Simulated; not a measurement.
# Barriers and T(E) in SiC/Zr, part 2 of 5

Is SiC/Zr a contact for electrons or for holes? The semiconductor is SiC zinc blende(111), undoped, with its far face capped by hydrogen, and the metal is Zr hcp(0001), in direct contact. After relaxation the nearest pair at the metal is Zr–Si at 3.08 Å, at a slant. The common net has a side of 3.097 Å, which strains the semiconductor by +0.0 % and the metal by -4.1 %, against typed lattice constants near PBE's. The first steps treat the bulk crystals alone.

PBE DFT, plane waves, PAW files (the session's first sound run).

So far. Step 2 (Layer spacing of the electrode, 6 atoms, electrode SiC …): Little changed from the start: no atom moved by 0.005 Å and no cell edge by 0.1 %.

## 4. Relaxation

System of this step: SiC/Zr. The cell holds 18 atoms: 6 C, 6 Si, 5 Zr and 1 H. Cell: a = 3.097 Å, b = 3.097 Å, c = 42.234 Å, α = 90.0°, β = 90.0°, γ = 120.0°. Vacuum lies along c.

The bonds at the contact set its dipole, and with it the barrier heights, so the interface is relaxed first in a short slab. The dipole correction removes the field between the unlike outer faces.

Input file input.yaml:

```yaml
crystal:
  lattice:
    - [3.097, 0.0, 0.0]
    - [-1.5485, 2.6820806755, 0.0]
    - [0.0, 0.0, 42.2337954807]
  atoms:
    - { symbol: C, position: [0.0, 0.0, 0.189421763] }
    - { symbol: Si, position: [0.33333333, 0.66666667, 0.2043912155] }
    - { symbol: C, position: [0.33333333, 0.66666667, 0.2492995727] }
    - { symbol: Si, position: [0.66666667, 0.33333333, 0.2642690251] }
    - { symbol: C, position: [0.66666667, 0.33333333, 0.3091773823] }
    - { symbol: Si, position: [0.0, 0.0, 0.3241468348] }
    - { symbol: C, position: [0.0, 0.0, 0.3696080579] }
    - { symbol: Si, position: [0.33333333, 0.66666667, 0.3845775103] }
    - { symbol: C, position: [0.33333333, 0.66666667, 0.4294858675] }
    - { symbol: Si, position: [0.66666667, 0.33333333, 0.4444553199] }
    - { symbol: C, position: [0.66666667, 0.33333333, 0.4893636772] }
    - { symbol: Si, position: [0.0, 0.0, 0.5043331296] }
    - { symbol: Zr, position: [0.33333333, 0.66666667, 0.5586938119] }
    - { symbol: Zr, position: [0.66666667, 0.33333333, 0.6216649181] }
    - { symbol: Zr, position: [0.33333333, 0.66666667, 0.6846360244] }
    - { symbol: Zr, position: [0.66666667, 0.33333333, 0.7476071307] }
    - { symbol: Zr, position: [0.33333333, 0.66666667, 0.810578237] }
    - { symbol: H, position: [0.0, 0.0, 0.1633762706] }
kpoints:
  mp_grid: { grid: [8, 8, 1] }
scf:
  occupations: { method: fermi_dirac, width: 0.1 }
  max_iter: 150
hamiltonian:
  xc: pbe
efield:
  axis: 3
  dipole_correction: true
relax:
  f_tol: 0.04
  max_steps: 60
output:
  forces: true
```

The run is started by

```console
$ dft run input.yaml --threads 4 --pin off --max-ram 12288MiB --backend cpu --events-out ev --progress --plain --runs-dir out
```

Numbers of over 12 decimals in the logs are rounded to 6 here.

Output:

```text
[...]
Crystal: 18 atoms, lattice volume = 350.811 Å³
Basis set: ecut = 420 eV, 6801 PW (Γ), exchange–correlation on 48×48×576 points (8 copies of the dense FFT grid, shifted against one another)
Bands: 73, of which v1, the nominal top of the filled ones, is band 55 counted from 1 (54 counted from 0)
Symmetry: 6 space group operations
[...]
k-points: 10 of 64 (time reversal used)
[...]
SCF iter   1: F=—  HF=-26256.582089 eV  |F-HF|=—  |Δ(HF+E_count)|=         —  Δρ=6.32e-3  dr2=5.42e0  ethr=1.77e-3  p=-0.105 e·Å  D=-5.44e-2 V/Å  ΔV_dip=2.30 eV  dr2_dipole=1.12e0  V_vac-E_F(+/−)=4.56/2.27 eV  ⟨swp⟩=12.1  Hψ=4540  notcnv=0  defer=6
efield: sawtooth ramp at fractional position 0.9370 (placed from the atoms, in the widest stretch of the axis that holds none; the zero of the levels goes with the place), width 0.1000; the density the first Hamiltonian is built on has a dipole p = -0.105 e·Å; the dipole correction subtracts the counter field D = -5.44e-2 V/Å, which shifts the + side's vacuum level by +2.30 eV against the − side's; the planar-averaged density in the ramp window peaks in size at 3.0e-4 e/Å³
[...]
SCF iter   2: F=—  HF=-26256.849902 eV  |F-HF|=—  |Δ(HF+E_count)|=   2.68e-1  Δρ=1.02e-2  dr2=6.98e0  ethr=1.77e-3  p=0.062 e·Å  D=3.17e-2 V/Å  ΔV_dip=-1.34 eV  dr2_dipole=8.64e0  V_vac-E_F(+/−)=4.22/5.56 eV  ⟨swp⟩=5.1  Hψ=1425  notcnv=0  defer=16  recentre
[...]
SCF iter  11: F=-26256.498619 eV  HF=-26256.498626 eV  |F-HF|=7.32e-6  |Δ(HF+E_count)|=   1.57e-6  Δρ=3.39e-5  dr2=9.18e-6  ethr=3.67e-8  p=-0.063 e·Å  D=-3.26e-2 V/Å  ΔV_dip=1.38 eV  dr2_dipole=2.57e-6  V_vac-E_F(+/−)=4.25/2.87 eV  ⟨swp⟩=5.0  Hψ=2181  notcnv=0
WARN: efield: at this solve's end the planar-averaged density reaches 9.25e-5 e/Å³ inside the ramp window [0.9133, 0.0607] (bound 1e-5 e/Å³); the window's nearer edge stands 4.34 Å from this solve's nearest atom along the axis. Its work functions, free energy, forces, stress, dipole, levels and responses can be off, and this figure does not tell by how much. A short vacuum, a low `basis.ecutwfc` or `basis.ecutrho_ratio` and negative occupations (`scf.occupations.method`) can put density there. See the manual's quickstart, § The vacuum guard
SCF 1 converged in 11 iterations: F = -26256.498619 eV  dr2 = 9.18e-6
[...]
relax step   1: F+E_penalty+E_count = -26256.49861852 eV  Δ(F+E_penalty+E_count) = +0.000e0 eV  max|allowed force component| = 9.007e-1 eV/Å  Δτ_max = 0.0000 Å  (11 SCF iters, dr2 threshold 4.00e-5 eV, accepted)
[...]
SCF iter   1: F=—  HF=-26256.767974 eV  |F-HF|=—  |Δ(HF+E_count)|=         —  Δρ=8.19e-3  dr2=1.49e0  ethr=1.37e-3  p=-0.063 e·Å  D=-3.26e-2 V/Å  ΔV_dip=1.38 eV  dr2_dipole=7.71e-2  V_vac-E_F(+/−)=4.27/2.90 eV  ⟨swp⟩=1.2  Hψ=2644  notcnv=0  defer=16
efield: sawtooth ramp at fractional position 0.9370 (handed on by an earlier solve), width 0.1000; the density the first Hamiltonian is built on has a dipole p = -0.063 e·Å; the dipole correction subtracts the counter field D = -3.26e-2 V/Å, which shifts the + side's vacuum level by +1.38 eV against the − side's; the planar-averaged density in the ramp window peaks in size at 7.5e-5 e/Å³
[...]
SCF iter   2: F=—  HF=-26256.731332 eV  |F-HF|=—  |Δ(HF+E_count)|=   3.66e-2  Δρ=6.37e-3  dr2=1.05e0  ethr=1.37e-3  p=-0.094 e·Å  D=-4.87e-2 V/Å  ΔV_dip=2.06 eV  dr2_dipole=1.34e-1  V_vac-E_F(+/−)=4.20/2.14 eV  ⟨swp⟩=4.3  Hψ=1522  notcnv=0  defer=18
[...]
SCF iter   8: F=-26256.614850 eV  HF=-26256.614851 eV  |F-HF|=9.94e-7  |Δ(HF+E_count)|=   1.54e-5  Δρ=4.84e-5  dr2=1.17e-5  ethr=4.65e-8  p=-0.062 e·Å  D=-3.21e-2 V/Å  ΔV_dip=1.36 eV  dr2_dipole=7.49e-8  V_vac-E_F(+/−)=4.25/2.89 eV  ⟨swp⟩=5.0  Hψ=2439  notcnv=0
[...]
SCF 2 converged in 8 iterations: F = -26256.614850 eV  dr2 = 1.17e-5
relax step   2: F+E_penalty+E_count = -26256.61484954 eV  Δ(F+E_penalty+E_count) = -1.162e-1 eV  max|allowed force component| = 4.636e-1 eV/Å  Δτ_max = 0.1990 Å  (8 SCF iters, dr2 threshold 5.07e-5 eV, accepted)
SCF iter   1: F=—  HF=-26256.728722 eV  |F-HF|=—  |Δ(HF+E_count)|=         —  Δρ=7.80e-3  dr2=6.26e0  ethr=3.10e-3  p=-0.062 e·Å  D=-3.21e-2 V/Å  ΔV_dip=1.36 eV  dr2_dipole=1.53e0  V_vac-E_F(+/−)=4.25/2.90 eV  ⟨swp⟩=4.5  Hψ=1729  notcnv=0  defer=2
[...]
SCF iter   9: F=-26256.647446 eV  HF=-26256.647449 eV  |F-HF|=2.86e-6  |Δ(HF+E_count)|=   7.79e-8  Δρ=2.18e-5  dr2=7.48e-6  ethr=1.23e-8  p=-0.059 e·Å  D=-3.07e-2 V/Å  ΔV_dip=1.29 eV  dr2_dipole=9.60e-8  V_vac-E_F(+/−)=4.27/2.98 eV  ⟨swp⟩=5.0  Hψ=2435  notcnv=0
[...]
SCF 3 converged in 9 iterations: F = -26256.647446 eV  dr2 = 7.48e-6
relax step   3: F+E_penalty+E_count = -26256.64744599 eV  Δ(F+E_penalty+E_count) = -3.260e-2 eV  max|allowed force component| = 1.307e-1 eV/Å  Δτ_max = 0.1370 Å  (9 SCF iters, dr2 threshold 1.34e-5 eV, accepted)
SCF iter   1: F=—  HF=-26256.649611 eV  |F-HF|=—  |Δ(HF+E_count)|=         —  Δρ=1.37e-3  dr2=9.75e-2  ethr=1.57e-3  p=-0.059 e·Å  D=-3.07e-2 V/Å  ΔV_dip=1.29 eV  dr2_dipole=1.66e-2  V_vac-E_F(+/−)=4.27/2.98 eV  ⟨swp⟩=2.1  Hψ=1051  notcnv=0  defer=20
[...]
SCF iter  10: F=-26256.648371 eV  HF=-26256.648371 eV  |F-HF|=1.47e-8  |Δ(HF+E_count)|=  9.17e-10  Δρ=2.38e-6  dr2=4.77e-8  ethr=9.17e-11  p=-0.056 e·Å  D=-2.88e-2 V/Å  ΔV_dip=1.22 eV  dr2_dipole=2.92e-10  V_vac-E_F(+/−)=4.26/3.04 eV  ⟨swp⟩=5.0  Hψ=2375  notcnv=0
[...]
SCF 4 converged in 10 iterations: F = -26256.648371 eV  dr2 = 4.77e-8
relax step   4: F+E_penalty+E_count = -26256.64837113 eV  Δ(F+E_penalty+E_count) = -9.251e-4 eV  max|allowed force component| = 3.201e-2 eV/Å  Δτ_max = 0.0207 Å  (10 SCF iters, accepted)
SCF converged after 10 iterations
Free energy (F): -26256.648371 eV
[...]
Internal energy: -26256.436593 eV  (E = F + TS)
E sigma→0 (E₀):  -26256.542482 eV
Entropy (-TS):   -0.211778 eV (-11.765 meV/atom)
Fermi energy:    7.272982 eV
Dipole field:    D = -0.028759 V/Å  (p = -0.055755 e·Å, saw-weighted, corrected)
Work function:   Φ+ = 4.2564 eV (in doubt: plateau slope 1.8e-2 eV/Å)   Φ− = 3.0448 eV
Levels:          The Fermi level and band energies are counted from a zero that moves with the ramp; work functions are not
Vacuum region:   at the solve's end the planar-averaged density reaches 1.16e-4 e/Å³ inside the ramp window [0.9133, 0.0607] (bound 1e-5 e/Å³)
[...]
--- Forces (eV/Å), atoms counted from 1 ---
  atom   1  C     -0.00000000     0.00000000     0.01886681
  atom   2  Si     0.00000000    -0.00000000    -0.00272882
  atom   3  C     -0.00000000     0.00000000     0.00109747
  atom   4  Si     0.00000000    -0.00000000    -0.00083712
  atom   5  C     -0.00000000     0.00000000    -0.00189100
  atom   6  Si     0.00000000    -0.00000000     0.02849900
  atom   7  C     -0.00000000     0.00000000    -0.03200518
  atom   8  Si     0.00000000    -0.00000000     0.00236440
  atom   9  C     -0.00000000     0.00000000     0.00727922
  atom  10  Si     0.00000000    -0.00000000     0.00277688
  atom  11  C     -0.00000000     0.00000000    -0.00809073
  atom  12  Si     0.00000000    -0.00000000     0.00031191
  atom  13  Zr    -0.00000000     0.00000000     0.00275630
  atom  14  Zr     0.00000000    -0.00000000    -0.00171886
  atom  15  Zr    -0.00000000     0.00000000    -0.00025194
  atom  16  Zr     0.00000000    -0.00000000    -0.00283452
  atom  17  Zr    -0.00000000     0.00000000     0.00315665
  atom  18  H      0.00000000    -0.00000000    -0.01664873
  max |Σ_I F_I| component: 1.02e-4 eV/Å
--- Relaxed structure (4 steps of the walk, 4 accepted, 0 SCFs on fresh bases) ---
  F+E_penalty+E_count = -26256.64837113 eV   max|allowed force component| = 3.201e-2 eV/Å
  atoms:
    - { symbol: C, position: [1.4094153858754542e-17, -1.8617938113791633e-17, 0.188832] }
    - { symbol: Si, position: [0.333333, 0.666667, 0.202953] }
    - { symbol: C, position: [0.333333, 0.666667, 0.247831] }
    - { symbol: Si, position: [0.666667, 0.333333, 0.262828] }
    - { symbol: C, position: [0.666667, 0.333333, 0.307726] }
    - { symbol: Si, position: [1.3655890130655986e-17, -1.8617938113791636e-17, 0.322689] }
    - { symbol: C, position: [1.3397241661757838e-17, -1.8617938113791633e-17, 0.367637] }
    - { symbol: Si, position: [0.333333, 0.666667, 0.382591] }
    - { symbol: C, position: [0.333333, 0.666667, 0.427525] }
    - { symbol: Si, position: [0.666667, 0.333333, 0.442457] }
    - { symbol: C, position: [0.666667, 0.333333, 0.487385] }
[...]
- { symbol: Zr, position: [0.333333, 0.666667, 0.562913] }
    - { symbol: Zr, position: [0.666667, 0.333333, 0.624676] }
    - { symbol: Zr, position: [0.333333, 0.666667, 0.688729] }
    - { symbol: Zr, position: [0.666667, 0.333333, 0.753119] }
    - { symbol: Zr, position: [0.333333, 0.666667, 0.813073] }
    - { symbol: H, position: [1.402906701769316e-17, -1.8617938113791636e-17, 0.162658] }
```

The job ended after 24 s (4 threads of Arm Neoverse V2, shared host; peak memory 0.92 GiB; 92 s of CPU time).

The steps of the relaxation:

| step | energy less that of the first step (eV) | largest force component (eV/Å) |
| --- | --- | --- |
| 1 | 0.0000 | 0.9007 |
| 2 | -0.1162 | 0.4636 |
| 3 | -0.1488 | 0.1307 |
| 4 | -0.1498 | 0.0320 |

The run keeps the 6 symmetry operations that it works with, so distortions that break them were not tested.

The atoms that moved most (Å):

| atom | dx | dy | dz | length |
| --- | --- | --- | --- | --- |
| Zr16 | 0.000 | 0.000 | 0.233 | 0.233 |
| Zr13 | 0.000 | 0.000 | 0.178 | 0.178 |
| Zr15 | 0.000 | 0.000 | 0.173 | 0.173 |
| Zr14 | 0.000 | 0.000 | 0.127 | 0.127 |
| Zr17 | 0.000 | 0.000 | 0.105 | 0.105 |
| Si10 | 0.000 | 0.000 | -0.084 | 0.084 |
| Si8 | 0.000 | 0.000 | -0.084 | 0.084 |
| C11 | 0.000 | 0.000 | -0.084 | 0.084 |

Numbers from this step:

```yaml
free_energy: -26256.6484 eV
fermi_energy: 7.273 eV
```

The largest force component on a free atom ends at 0.032 eV/Å. At one or more of this run's solves the program warned of density in the dipole ramp over its bound, where dipole, forces and levels can be off.

[end of part 2 of 5]

[Logs are printed without paths, hosts, clocks, repeated set-up lines and the standing remarks that a program may print on its own settings, such as how far it seeks lower states.]

[Hosts, paths, dates, database ids (printed as entryN), source tags and the programs' standing remarks are cut or masked in the printed files.]
